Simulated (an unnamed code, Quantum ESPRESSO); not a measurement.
# Screening and band shifts of honeycomb AsN, 3 layers, AB stacking, part 2 of 6

Wanted: polarisability and gap of honeycomb AsN, 3 layers, AB stacking against a perpendicular field.

Quantum ESPRESSO 7.5; plane-wave DFT, LDA, GBRV ultrasoft pseudopotentials; geometry and cross-check by the unnamed code with PAW datasets.

So far: The structure; Geometry from the unnamed code.

## Step 3: Ground state: no field

The zero-field run is the reference. tefield and dipfield are on already, so that all runs share k-points and boundary.

Level of this step: plane-wave DFT, LDA, GBRV ultrasoft pseudopotentials (Quantum ESPRESSO 7.5).

f0.in

```
&control
  prefix = 'f0'
  outdir = './out'
  pseudo_dir = './pseudo'
  calculation = 'scf'
  tprnfor = .true.
  tefield = .true.
  dipfield = .true.
/
&system
  ibrav = 0
  nat = 6
  ntyp = 2
  ecutwfc = 40
  ecutrho = 200
  occupations = 'smearing'
  smearing = 'fd'
  degauss = 0.004
  edir = 3
  emaxpos = 0.97
  eopreg = 0.04
  eamp = 0.0
/
&electrons
  conv_thr = 1e-09
  mixing_beta = 0.4
  electron_maxstep = 120
  mixing_mode = 'plain'
/
ATOMIC_SPECIES
  N   14.0070  n_lda_v1.2.uspp.F.UPF
  As  74.9216  as_lda_v1.uspp.F.UPF
CELL_PARAMETERS angstrom
  2.95530679333779 0.00000000000000 -0.00000000000000
  -1.47765339666889 2.55937075900725 -0.00000000000000
  -0.00000000000000 -0.00000000000000 26.51000000000000
ATOMIC_POSITIONS crystal
  N   0.666666666667 0.333333333333 0.324089652600
  As  0.333333333333 0.666666666667 0.359905080512
  N   -0.000000000000 -0.000000000000 0.477311851545
  As  0.666666666667 0.333333333333 0.513552681556
  N   0.666666666667 0.333333333333 0.644518744518
  As  0.333333333333 0.666666666667 0.680621989270
K_POINTS automatic
  12 12 1 0 0 0
```

Started as:

```bash
> OMP_NUM_THREADS=1 mpirun -n 4 pw.x -nk 4 -in f0.in > f0.out
```

What it wrote:

```text
Program PWSCF v.7.5 starts
[citation notice left out]

     Parallel version (MPI & OpenMP), running on       4 processor cores
     Number of MPI processes:                 4
     Threads/MPI process:                     1

     MPI processes distributed on     1 nodes
[...]
Current dimensions of program PWSCF are:
     Max number of different atomic species (ntypx) = 10
     Max number of k-points (npk) =  40000
     Max angular momentum in pseudopotentials (lmaxx) =  4
     Presently no symmetry can be used with electric field

     K-points division:     npool     =       4
     Subspace diagonalization in iterative solution of the eigenvalue problem:
     a serial algorithm will be used

     G-vector sticks info
     --------------------
     sticks:   dense  smooth     PW     G-vecs:    dense   smooth      PW
     Sum         433     349    121                64857    46365    9551

     Using Slab Decomposition

     bravais-lattice index     =            0
     lattice parameter (alat)  =       5.5847  a.u.
     unit-cell volume          =    1353.1380 (a.u.)^3
     number of atoms/cell      =            6
     number of atomic types    =            2
     number of electrons       =        30.00
     number of Kohn-Sham states=           19
     kinetic-energy cutoff     =      40.0000  Ry
     charge density cutoff     =     200.0000  Ry
     scf convergence threshold =      1.0E-09
     mixing beta               =       0.4000
     number of iterations used =            8  plain     mixing
     Exchange-correlation= SLA  PZ   NOGX NOGC
                           (   1   1   0   0   0   0   0)

     celldm(1)=   5.584720  celldm(2)=   0.000000  celldm(3)=   0.000000
     celldm(4)=   0.000000  celldm(5)=   0.000000  celldm(6)=   0.000000

     crystal axes: (cart. coord. in units of alat)
               a(1) = (   1.000000   0.000000  -0.000000 )
               a(2) = (  -0.500000   0.866025  -0.000000 )
               a(3) = (  -0.000000  -0.000000   8.970304 )

     reciprocal axes: (cart. coord. in units 2 pi/alat)
               b(1) = (  1.000000  0.577350  0.000000 )
               b(2) = (  0.000000  1.154701  0.000000 )
               b(3) = (  0.000000  0.000000  0.111479 )

     PseudoPot. # 1 for N  read from file:
     ./pseudo/n_lda_v1.2.uspp.F.UPF
     Pseudo is Ultrasoft + core correction, Zval =  5.0
     Generated by new atomic code, or converted to UPF format
     Using radial grid of  729 points,  4 beta functions with:
                l(1) =   0
                l(2) =   0
                l(3) =   1
                l(4) =   1
     Q(r) pseudized with  8 coefficients,  rinner =    0.900   0.900   0.900

     PseudoPot. # 2 for As read from file:
     ./pseudo/as_lda_v1.uspp.F.UPF
     Pseudo is Ultrasoft + core correction, Zval =  5.0
     Generated by new atomic code, or converted to UPF format
     Using radial grid of  875 points,  6 beta functions with:
                l(1) =   0
                l(2) =   0
                l(3) =   1
                l(4) =   1
                l(5) =   2
                l(6) =   2
     Q(r) pseudized with  8 coefficients,  rinner =    1.300   1.300   1.300
                                                       1.300   1.300

     atomic species   valence    mass     pseudopotential
     N                 5.00    14.00700     N ( 1.00)
     As                5.00    74.92160     As( 1.00)

     No symmetry found

   Cartesian axes

     site n.     atom                  positions (alat units)
         1        N      tau(   1) = (   0.5000000   0.2886751   2.9071827  )
         2        As     tau(   2) = (  -0.0000000   0.5773503   3.2284579  )
         3        N      tau(   3) = (   0.0000000  -0.0000000   4.2816324  )
         4        As     tau(   4) = (   0.5000000   0.2886751   4.6067236  )
         5        N      tau(   5) = (   0.5000000   0.2886751   5.7815290  )
         6        As     tau(   6) = (  -0.0000000   0.5773503   6.1053861  )

     number of k points=    74  Fermi-Dirac smearing, width (Ry)=  0.0040
                       cart. coord. in units 2pi/alat
        k(    1) = (   0.0000000   0.0000000   0.0000000), wk =   0.0138889
        k(    2) = (   0.0000000   0.0962250   0.0000000), wk =   0.0277778
        k(    3) = (   0.0000000   0.1924501   0.0000000), wk =   0.0277778
        k(    4) = (   0.0000000   0.2886751   0.0000000), wk =   0.0277778
        k(    5) = (   0.0000000   0.3849002   0.0000000), wk =   0.0277778
        k(    6) = (   0.0000000   0.4811252   0.0000000), wk =   0.0277778
        k(    7) = (   0.0000000  -0.5773503   0.0000000), wk =   0.0138889
        k(    8) = (   0.0833333   0.0481125   0.0000000), wk =   0.0277778
        k(    9) = (   0.0833333   0.1443376   0.0000000), wk =   0.0277778
        k(   10) = (   0.0833333   0.2405626   0.0000000), wk =   0.0277778
[...]
k(   74) = (  -0.5000000  -0.8660254   0.0000000), wk =   0.0138889

     Dense  grid:    64857 G-vectors     FFT dimensions: (  25,  25, 225)

     Smooth grid:    46365 G-vectors     FFT dimensions: (  24,  24, 216)

     Initial potential from superposition of free atoms

     starting charge      29.9994, renormalised to      30.0000

     negative rho (up, down):  1.183E-04 0.000E+00

     Adding external electric field

     Computed dipole along edir(3) :
        Dipole                0.0005 Ry au,          0.0014 Debye
        Dipole field          0.0000 Ry au,

        Potential amp.       -0.0005 Ry
        Total length         48.0928 bohr

     Starting wfcs are   24 randomized atomic wfcs

     Self-consistent Calculation

     iteration #  1     ecut=    40.00 Ry     beta= 0.40
     Davidson diagonalization with overlap
     ethr =  1.00E-02,  avg # of iterations =  2.3

     negative rho (up, down):  1.364E-04 0.000E+00

     Adding external electric field

     Computed dipole along edir(3) :
        Dipole                2.0286 Ry au,          5.1562 Debye
        Dipole field          0.0188 Ry au,

        Potential amp.       -1.8121 Ry
        Total length         48.0928 bohr

     total energy              =    -178.77726783 Ry
     estimated scf accuracy    <       2.04982847 Ry

[...]
iteration # 12     ecut=    40.00 Ry     beta= 0.40
[...]
negative rho (up, down):  2.149E-04 0.000E+00

[...]
Dipole                0.2161 Ry au,          0.5494 Debye
[...]
total energy              =    -179.56974619 Ry
     estimated scf accuracy    <       0.19620503 Ry

     iteration # 13     ecut=    40.00 Ry     beta= 0.40
[...]
negative rho (up, down):  2.177E-04 0.000E+00

[...]
Dipole                0.2021 Ry au,          0.5138 Debye
[...]
total energy              =    -179.57719773 Ry
     estimated scf accuracy    <       0.01241433 Ry

     iteration # 14     ecut=    40.00 Ry     beta= 0.40
[...]
negative rho (up, down):  2.308E-04 0.000E+00

[...]
Dipole                0.2437 Ry au,          0.6194 Debye
[...]
total energy              =    -179.57641058 Ry
     estimated scf accuracy    <       0.01572010 Ry

[...]
iteration # 18     ecut=    40.00 Ry     beta= 0.40
[...]
negative rho (up, down):  3.627E-04 0.000E+00

[...]
Dipole                0.2682 Ry au,          0.6816 Debye
[...]
total energy              =    -179.57639623 Ry
     estimated scf accuracy    <       0.00015254 Ry

     iteration # 19     ecut=    40.00 Ry     beta= 0.40
[...]
negative rho (up, down):  3.561E-04 0.000E+00

[...]
Dipole                0.2673 Ry au,          0.6794 Debye
[...]
total energy              =    -179.57640592 Ry
     estimated scf accuracy    <       0.00018301 Ry

     iteration # 20     ecut=    40.00 Ry     beta= 0.40
[...]
negative rho (up, down):  3.622E-04 0.000E+00

[...]
Dipole                0.2667 Ry au,          0.6779 Debye
[...]
total energy              =    -179.57640537 Ry
     estimated scf accuracy    <       0.00004564 Ry

     iteration # 21     ecut=    40.00 Ry     beta= 0.40
[...]
negative rho (up, down):  3.600E-04 0.000E+00

[...]
Dipole                0.2666 Ry au,          0.6777 Debye
[...]
total energy              =    -179.57640629 Ry
     estimated scf accuracy    <       0.00000047 Ry

     iteration # 22     ecut=    40.00 Ry     beta= 0.40
[...]
negative rho (up, down):  3.574E-04 0.000E+00

[...]
Dipole                0.2664 Ry au,          0.6772 Debye
[...]
total energy              =    -179.57640659 Ry
     estimated scf accuracy    <       0.00000038 Ry

     iteration # 23     ecut=    40.00 Ry     beta= 0.40
[...]
negative rho (up, down):  3.612E-04 0.000E+00

[...]
Dipole                0.2666 Ry au,          0.6776 Debye
[...]
total energy              =    -179.57640660 Ry
     estimated scf accuracy    <       0.00000016 Ry

     iteration # 24     ecut=    40.00 Ry     beta= 0.40
[...]
negative rho (up, down):  3.605E-04 0.000E+00

[...]
Dipole                0.2665 Ry au,          0.6774 Debye
[...]
total energy              =    -179.57640661 Ry
     estimated scf accuracy    <       0.00000010 Ry

     iteration # 25     ecut=    40.00 Ry     beta= 0.40
[...]
negative rho (up, down):  3.605E-04 0.000E+00

[...]
Dipole                0.2665 Ry au,          0.6774 Debye
[...]
End of self-consistent calculation

          k = 0.0000 0.0000 0.0000 (  5837 PWs)   bands (ev):

   -19.7701 -19.2350 -18.2994  -9.7753  -9.2027  -8.0345  -3.5446  -3.5446
    -3.0057  -3.0057  -2.8788  -2.0730  -2.0730  -1.9501  -0.5240   0.5945
     1.4325   2.5389   3.5935

          k = 0.0000 0.0962 0.0000 (  5833 PWs)   bands (ev):

   -19.6425 -19.1074 -18.1718  -9.7029  -9.1329  -7.9776  -4.3283  -3.7890
    -3.7098  -3.1707  -2.8542  -2.7239  -2.2388  -1.7917  -0.3810   1.1123
     1.9314   3.0106   3.7192

          k = 0.0000 0.1925 0.0000 (  5830 PWs)   bands (ev):

   -19.2646 -18.7296 -17.7940  -9.5651  -9.0058  -7.9043  -5.7426  -5.1937
    -4.2396  -4.1204  -3.5811  -2.6508  -2.5194  -1.6025  -0.2643   1.6548
     2.3349   3.1263   3.3853

          k = 0.0000 0.2887 0.0000 (  5792 PWs)   bands (ev):

   -18.6558 -18.1208 -17.1851  -9.7695  -9.2297  -8.2326  -6.7863  -6.2283
    -5.1800  -4.6093  -4.0696  -3.1411  -2.3337  -1.5042  -0.3224   0.9663
     1.5834   2.5904   3.3715

          k = 0.0000 0.3849 0.0000 (  5776 PWs)   bands (ev):

   -17.8669 -17.3321 -16.3962 -10.8001 -10.2638  -9.3104  -6.7763  -6.2158
    -5.0773  -5.0384  -4.4985  -3.5713  -2.4282  -1.7421  -0.6748   0.2156
     0.8041   1.8661   3.5613

          k = 0.0000 0.4811 0.0000 (  5774 PWs)   bands (ev):

   -17.0463 -16.5119 -15.5756 -12.0235 -11.4870 -10.5441  -6.1704  -5.6120
    -5.3240  -4.7838  -4.4966  -3.8575  -2.9727  -2.4102  -1.2790  -0.0907
     0.4184   1.5590   3.5118

[...]
the Fermi energy is    -0.1449 ev

!    total energy              =    -179.57640662 Ry
     estimated scf accuracy    <          2.5E-10 Ry
     smearing contrib. (-TS)   =      -0.00090930 Ry
     internal energy E=F+TS    =    -179.57549732 Ry

     The total energy is F=E-TS. E is the sum of the following terms:
     one-electron contribution =   -1032.97221053 Ry
     hartree contribution      =     525.13046600 Ry
     xc contribution           =    -109.00080663 Ry
     ewald contribution        =     437.26639417 Ry
     electric field correction =       0.00065967 Ry

     convergence has been achieved in  25 iterations

     negative rho (up, down):  3.605E-04 0.000E+00

     Forces acting on atoms (cartesian axes, Ry/au):

     atom    1 type  1   force =    -0.00000001   -0.00000010    0.01002441
     atom    2 type  2   force =     0.00000014    0.00000047   -0.00898883
     atom    3 type  1   force =    -0.00000007   -0.00000016    0.00596580
     atom    4 type  2   force =     0.00000019   -0.00000009   -0.00694009
     atom    5 type  1   force =     0.00000002   -0.00000012    0.00835339
     atom    6 type  2   force =    -0.00000026    0.00000000   -0.00841468

     Total force =     0.020140     Total SCF correction =     0.000042

[...]
=------------------------------------------------------------------------------=
   JOB DONE.
=------------------------------------------------------------------------------=
[key lines of the parts left out:]
Dipole field          0.0025 Ry au,
```

This step gave:

```
free energy                          : -2443.2615 eV
energy at zero smearing              : -2443.2553 eV
Fermi energy                         : -0.1449 eV
dipole along the normal              : 0.1410 e·Å
valence top, on the run's zero       : -0.2504 eV
conduction bottom, on the run's zero : -0.1419 eV
gap by band count                    : 0.1086 eV
```

The run needed 25 iterations to bring the estimated error under 1e-09 Ry; the largest force on any atom, held or free, is 0.26 eV/Å.

## Step 4: Potential by pp.x

plot_num = 11 writes the bare and Hartree potential. It leaves out exchange and correlation, which fade slowly, so it flattens close to the surface.

f0.pot.in

```
&inputpp
  prefix = 'f0'
  outdir = './out'
  filplot = 'f0.pot.dat'
  plot_num = 11
/
```

Started as:

```bash
> OMP_NUM_THREADS=1 mpirun -n 4 pp.x -in f0.pot.in > f0.pot.out
```

Read from the output:

| Quantity | Value |
| --- | --- |
| slope of the potential above | 2.25e-4 eV/Å |
| upper vacuum line continued to the top atoms, over the valence top | 4.199 eV |
| slope of the potential below | 6.79e-5 eV/Å |
| lower vacuum line continued to the bottom atoms, over the valence top | 7.575 eV |
| vacuum level at the upper face over the valence top of the mesh | 4.200 eV |
| vacuum level at the lower face over the valence top of the mesh | 7.574 eV |

The vacuum is flat to 0.2 meV/Å, so its level is well defined. Inside the slab the curve depends on the local part of the pseudopotentials; only the vacuum level has a meaning of its own.

(Part 2 of 6 ends here.)

[Logs are printed without paths, hosts, clocks, repeated set-up lines and the standing remarks that a program may print on its own settings, such as how far it seeks lower states.]

[Hosts, paths, dates, database ids (printed as entryN), source tags and the programs' standing remarks are cut or masked in the printed files.]

[Maps of the electrostatic potential energy from the unnamed code leave out the sawtooth potential of an applied field or a dipole correction, so their vacuum need not be flat; planar profiles and work functions include it.]
